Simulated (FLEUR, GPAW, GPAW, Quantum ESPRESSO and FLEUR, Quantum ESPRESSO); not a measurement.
**FeBiO3: one magnetic problem, 3 codes**

The same cells, starting moments, k meshes and smearing of FeBiO3 go to GPAW, Quantum ESPRESSO and FLEUR. The programs differ in their basis and their treatment of the core, and in the orbitals that the U acts on. How much does that matter?

Calculated with GPAW, Quantum ESPRESSO and FLEUR; PBE with U = 4.5 eV on Fe, collinear spins, no spin–orbit coupling, Fermi–Dirac smearing of 0.05 eV.

## Step 1: Set-up

Symmetry: R3c, No. 161, trigonal system. Conventional cell: a = 5.588 Å, b = 5.588 Å, c = 13.867 Å, α = 90.00°, β = 90.00°, γ = 120.00°. Nearest to Fe lie 6 O at 1.94 to 2.12 Å. Nearest to Bi lie 6 O at 2.31 to 2.52 Å. Nearest to O lie 2 Fe at 1.94 to 2.12 Å and 2 Bi at 2.31 to 2.52 Å. Farther neighbours and most contacts between anions are not listed.

Structure file:

```cif
data_structure
_symmetry_space_group_name_H-M 'R3c:H'
_symmetry_Int_Tables_number 161
_cell_length_a 5.5876
_cell_length_b 5.5876
_cell_length_c 13.8670
_cell_angle_alpha 90.000
_cell_angle_beta 90.000
_cell_angle_gamma 120.000
_cell_volume 374.94
loop_
_atom_site_label
_atom_site_type_symbol
_atom_site_symmetry_multiplicity
_atom_site_Wyckoff_symbol
_atom_site_fract_x
_atom_site_fract_y
_atom_site_fract_z
_atom_site_occupancy
Fe1 Fe 6 a 0.66667 0.33333 0.11213 1
Bi1 Bi 6 a 0.00000 0.00000 0.00000 1
O1 O 18 b 0.43100 0.98800 0.04570 1
```

## Step 2: Parallel start in GPAW

Plane waves with the program's own PAW setups, which fix its choice of frozen core and projectors.

order1.py

```python
import json
import numpy as np
from ase import Atoms
from ase.parallel import paropen, parprint
from gpaw import GPAW

atoms = Atoms(['Fe', 'Fe', 'Bi', 'Bi', 'O', 'O', 'O', 'O', 'O', 'O'],
    cell=[[2.7938, 1.61300118, 4.62233333],
         [-2.7938, 1.61300118, 4.62233333],
         [0.0, -3.22600236, 4.62233333]],
    scaled_positions=[[0.2212, 0.2212, 0.2212],
         [0.7212, 0.7212, 0.7212],
         [0.0, 0.0, 0.0],
         [0.5, 0.5, 0.5],
         [0.3973, 0.5233, 0.9423],
         [0.9423, 0.3973, 0.5233],
         [0.5233, 0.9423, 0.3973],
         [0.4423, 0.0233, 0.8973],
         [0.0233, 0.8973, 0.4423],
         [0.8973, 0.4423, 0.0233]],
    pbc=True,
    magmoms=[4.0, 4.0, 0.0, 0.0, 0.0, 0.0, 0.0, 0.0, 0.0, 0.0])
atoms.calc = GPAW(mode={'name': 'pw', 'ecut': 700},
    xc='PBE',
    kpts={'size': (6, 6, 6), 'gamma': True},
    occupations={'name': 'fermi-dirac', 'width': 0.05},
    convergence={'density': 1e-05, 'energy': 1e-05},
    maxiter=200,
    setups={'Fe': ':d,4.5'},
    symmetry={'tolerance': 1e-4},
    txt='order1.txt')
e = atoms.get_potential_energy(force_consistent=True)
res = {'free_energy': e, 'energy_sigma0': atoms.get_potential_energy(), 'fermi_energy': atoms.calc.get_fermi_level()}
res['moments'] = atoms.get_magnetic_moments().tolist()
res['total'] = atoms.get_magnetic_moment()
parprint('site moments (muB):', np.round(res['moments'], 3))
parprint(f"total moment: {res['total']:.3f} muB")
parprint(f'free energy: {e:.6f} eV')
atoms.calc.write('order1.gpw')
n = atoms.calc.get_pseudo_density()
up, down = (atoms.calc.get_pseudo_density(spin=i) for i in (0, 1))
np.savez('grids.npz', density=n, spin=up - down)
with paropen('results.json', 'w') as f:
    json.dump(res, f)
```

Run with:

```sh
OMP_NUM_THREADS=1 mpirun -n 4 gpaw python order1.py > order1.log
```

Numbers of over 12 decimals in the logs are rounded to 6 here.

Log:

```text
site moments (muB): [4.255 4.255 0.013 0.013 0.137 0.137 0.137 0.137 0.137 0.137]
total moment: 10.000 muB
free energy: -68.263535 eV

--- order1.txt ---
Input parameters:
  mode=PW(ecut=700),
  convergence={'density': 1e-05, 'energy': 1e-05},
  kpts=MonkhorstPack(size=(6, 6, 6), gamma=True),
  maxiter=200,
  occupations=Occupations(name='fermi-dirac', width=0.05),
  setups={'Fe': ':d,4.5'},
  symmetry=Symmetry(tolerance=0.0001),
  xc=XC(name='PBE')

Diagonalizing LCAO Hamiltonian
Converting LCAO to pw mode

               Fe
            O      O

             O     O
         O     Bi

                O

               Fe

               Bi

Atoms  # Å, Bohr magnetons
|   | symbol |         x |         y |         z |    initial magnetic moments |
|---|--------|-----------|-----------|-----------|-----------------------------|
| 0 |     Fe | -0.000000 | -0.000000 |  3.067380 | ( 0.0000,  0.0000,  4.0000) |
| 1 |     Fe | -0.000000 | -0.000000 | 10.000880 | ( 0.0000,  0.0000,  4.0000) |
| 2 |     Bi |  0.000000 |  0.000000 |  0.000000 | ( 0.0000,  0.0000,  0.0000) |
| 3 |     Bi |  0.000000 |  0.000000 |  6.933500 | ( 0.0000,  0.0000,  0.0000) |
| 4 |      O | -0.352019 | -1.554933 |  8.610945 | ( 0.0000,  0.0000,  0.0000) |
| 5 |      O |  1.522621 |  0.472609 |  8.610945 | ( 0.0000,  0.0000,  0.0000) |
| 6 |      O | -1.170602 |  1.082324 |  8.610945 | ( 0.0000,  0.0000,  0.0000) |
| 7 |      O |  1.170602 | -2.143679 |  6.299778 | ( 0.0000,  0.0000,  0.0000) |
| 8 |      O | -2.441781 |  0.058068 |  6.299778 | ( 0.0000,  0.0000,  0.0000) |
[...]
Free energy:     -68.263535
  Extrapolated:    -68.263535

dipole moment: (-0.000000, -0.000000, -59.321477)  # |e|*Ang

Total magnetic moment: (0.000000, 0.000000, 9.999946)

Local magnetic moments
|        x |        y |        z |
|----------|----------|----------|
| 0.000000 | 0.000000 | 4.254730 |  # Fe   0
| 0.000000 | 0.000000 | 4.254736 |  # Fe   1
| 0.000000 | 0.000000 | 0.012686 |  # Bi   2
| 0.000000 | 0.000000 | 0.012683 |  # Bi   3
| 0.000000 | 0.000000 | 0.137149 |  # O    4
| 0.000000 | 0.000000 | 0.137149 |  # O    5
| 0.000000 | 0.000000 | 0.137149 |  # O    6
| 0.000000 | 0.000000 | 0.137141 |  # O    7
| 0.000000 | 0.000000 | 0.137141 |  # O    8
| 0.000000 | 0.000000 | 0.137141 |  # O    9

Fermi level: 8.089
Eigenvalues  # (at kpt = [0.000, 0.000, 0.000])
| band index |      eig [eV] | occ [0-1] |      eig [eV] | occ [0-1] |
|------------|---------------|-----------|---------------|-----------|
|          0 |       -15.580 |     1.000 |       -15.568 |     1.000 |
|        ... |               |           |               |           |
|         33 |         2.979 |     1.000 |         6.115 |     1.000 |
|         34 |         3.310 |     1.000 |         6.115 |     1.000 |
|         35 |         5.084 |     1.000 |         6.374 |     1.000 |
|         36 |         5.084 |     1.000 |         9.024 |     0.000 |
[...]
|         46 |        12.036 |     0.000 |        12.178 |     0.000 |
|         47 |        12.036 |     0.000 |        12.178 |     0.000 |
|         48 |        12.566 |     0.000 |        12.774 |     0.000 |
|        ... |               |           |               |           |
|         57 |        18.754 |     0.000 |        17.805 |     0.000 |

Gap: 1.795 eV
Transition (v -> c):
  (s=0, k=0, n=45, [0.00, 0.00, 0.00]) -> (s=1, k=25, n=36, [0.50, 0.00, 0.33])
Direct/indirect transitions are different
Direct gap: 1.797 eV
Transition at: (s=0->1, k=0, n=45, [0.00, 0.00, 0.00])

[key lines of the parts left out:]
Converged in 13 steps
```

Spin moment in the augmentation sphere by atom:

```
atom  spin moment in the augmentation sphere (μB)
 Fe1                                         4.25
 Fe2                                         4.25
 Bi3                                         0.01
 Bi4                                         0.01
  O5                                         0.14
  O6                                         0.14
  O7                                         0.14
  O8                                         0.14
  O9                                         0.14
 O10                                         0.14
```

The run ends ferromagnetic, with a net moment of 10.00 μB a cell.

## Step 3: Parallel start in Quantum ESPRESSO

Plane waves with published pseudopotentials, named in the input.

pw.in

```
&CONTROL
  calculation = 'scf'
  prefix = 'pwscf'
  outdir = './tmp'
  pseudo_dir = './pseudo'
  disk_io = 'nowf'
/
&SYSTEM
  ibrav = 0
  celldm(1) = 8
  nat = 10
  ntyp = 3
  ecutwfc = 40
  ecutrho = 280
  nbnd = 67
  occupations = 'smearing'
  smearing = 'fd'
  degauss = 0.00367493
  nspin = 2
  starting_magnetization(1) = 0.25
  starting_magnetization(2) = 0
  starting_magnetization(3) = 0
/
&ELECTRONS
  conv_thr = 2d-08
  electron_maxstep = 150
  mixing_beta = 0.3
/
ATOMIC_SPECIES
Fe     55.8450 fe_pbe_v1.5.uspp.F.UPF
Bi    208.9804 bi_pbe_v1.uspp.F.UPF
O      15.9990 o_pbe_v1.2.uspp.F.UPF
CELL_PARAMETERS alat
   0.6599396058724    0.3810163091083    1.0918680070832
  -0.6599396058724    0.3810163091083    1.0918680070832
   0.0000000000000   -0.7620326181930    1.0918680070832
ATOMIC_POSITIONS crystal
Fe      0.2212000000    0.2212000000    0.2212000000
Fe      0.7212000000    0.7212000000    0.7212000000
Bi      0.0000000000    0.0000000000    0.0000000000
Bi      0.5000000000    0.5000000000    0.5000000000
O       0.3973000000    0.5233000000    0.9423000000
O       0.9423000000    0.3973000000    0.5233000000
O       0.5233000000    0.9423000000    0.3973000000
O       0.4423000000    0.0233000000    0.8973000000
O       0.0233000000    0.8973000000    0.4423000000
O       0.8973000000    0.4423000000    0.0233000000
K_POINTS automatic
6 6 6 0 0 0
HUBBARD {ortho-atomic}
U Fe-3d 4.5000
```

Run with:

```sh
OMP_NUM_THREADS=1 mpirun -n 4 pw.x -nk 4 -in pw.in > pw.out
```

Log:

```text
Program PWSCF v.7.5 starts
     [... lines left out ...]
     number of atoms/cell      =           10
     [... lines left out ...]
     number of electrons       =        98.00
     number of Kohn-Sham states=           67
     kinetic-energy cutoff     =      40.0000  Ry
     charge density cutoff     =     280.0000  Ry
     scf convergence threshold =      2.0E-08
     [... lines left out ...]
      6 Sym. Ops. (no inversion) found ( 3 have fractional translation)
     [... lines left out ...]
     number of k points=    32  Fermi-Dirac smearing, width (Ry)=  0.0037
     [... lines left out ...]
     iteration # 12     ecut=    40.00 Ry     beta= 0.30
     [... lines left out ...]
     Magnetic moment per site  (integrated on atomic sphere of radius R)
     atom   1 (R=0.189)  charge= 12.8457  magn=  3.9432
     atom   2 (R=0.189)  charge= 12.8457  magn=  3.9432
     atom   3 (R=0.225)  charge= 10.5925  magn=  0.0075
     atom   4 (R=0.225)  charge= 10.5925  magn=  0.0075
     atom   5 (R=0.189)  charge=  5.3403  magn=  0.1927
     atom   6 (R=0.189)  charge=  5.3403  magn=  0.1927
     atom   7 (R=0.189)  charge=  5.3403  magn=  0.1927
     atom   8 (R=0.189)  charge=  5.3403  magn=  0.1927
     atom   9 (R=0.189)  charge=  5.3403  magn=  0.1927
     atom  10 (R=0.189)  charge=  5.3403  magn=  0.1927
     [... lines left out ...]
     Tr[ns(  1)] (up, down, total) =   4.98194  0.70638  5.68832
     [... lines left out ...]
     Tr[ns(  2)] (up, down, total) =   4.98194  0.70638  5.68832
     [... lines left out ...]
     the Fermi energy is    12.2718 ev
!    total energy              =   -1064.77688068 Ry
     estimated scf accuracy    <          5.1E-09 Ry
     smearing contrib. (-TS)   =      -0.00000001 Ry
     [... lines left out ...]
     total magnetization       =    10.00 Bohr mag/cell
     absolute magnetization    =    10.01 Bohr mag/cell
     convergence has been achieved in  12 iterations
   JOB DONE.
```

It took 69 s on 4 MPI ranks of Intel Xeon 6975P-C (Granite Rapids), shared host; peak memory 0.96 GiB; 4.6 min of CPU time.

Spin moment in the atom's sphere by atom:

| atom | spin moment in the atom's sphere (μB) |
| --- | --- |
| Fe1 | 3.94 |
| Fe2 | 3.94 |
| Bi3 | 0.01 |
| Bi4 | 0.01 |
| O5 | 0.19 |
| O6 | 0.19 |
| O7 | 0.19 |
| O8 | 0.19 |
| O9 | 0.19 |
| O10 | 0.19 |

The run ends ferromagnetic, with a net moment of 10 μB a cell, as in GPAW.

[end of part 1 of 2]

[Logs and program files are shortened in this print: banners, set-up blocks, solver, clock and traceback lines can be left out without a mark of their own.]

[Logs are printed without paths, hosts, clocks, repeated set-up lines and the standing remarks that a program may print on its own settings, such as how far it seeks lower states.]

[Hosts, paths, dates, database ids (printed as entryN), source tags and the programs' standing remarks are cut or masked in the printed files.]

[Where a cell is said to come from a database of computed structures, the database is the Materials Project.]
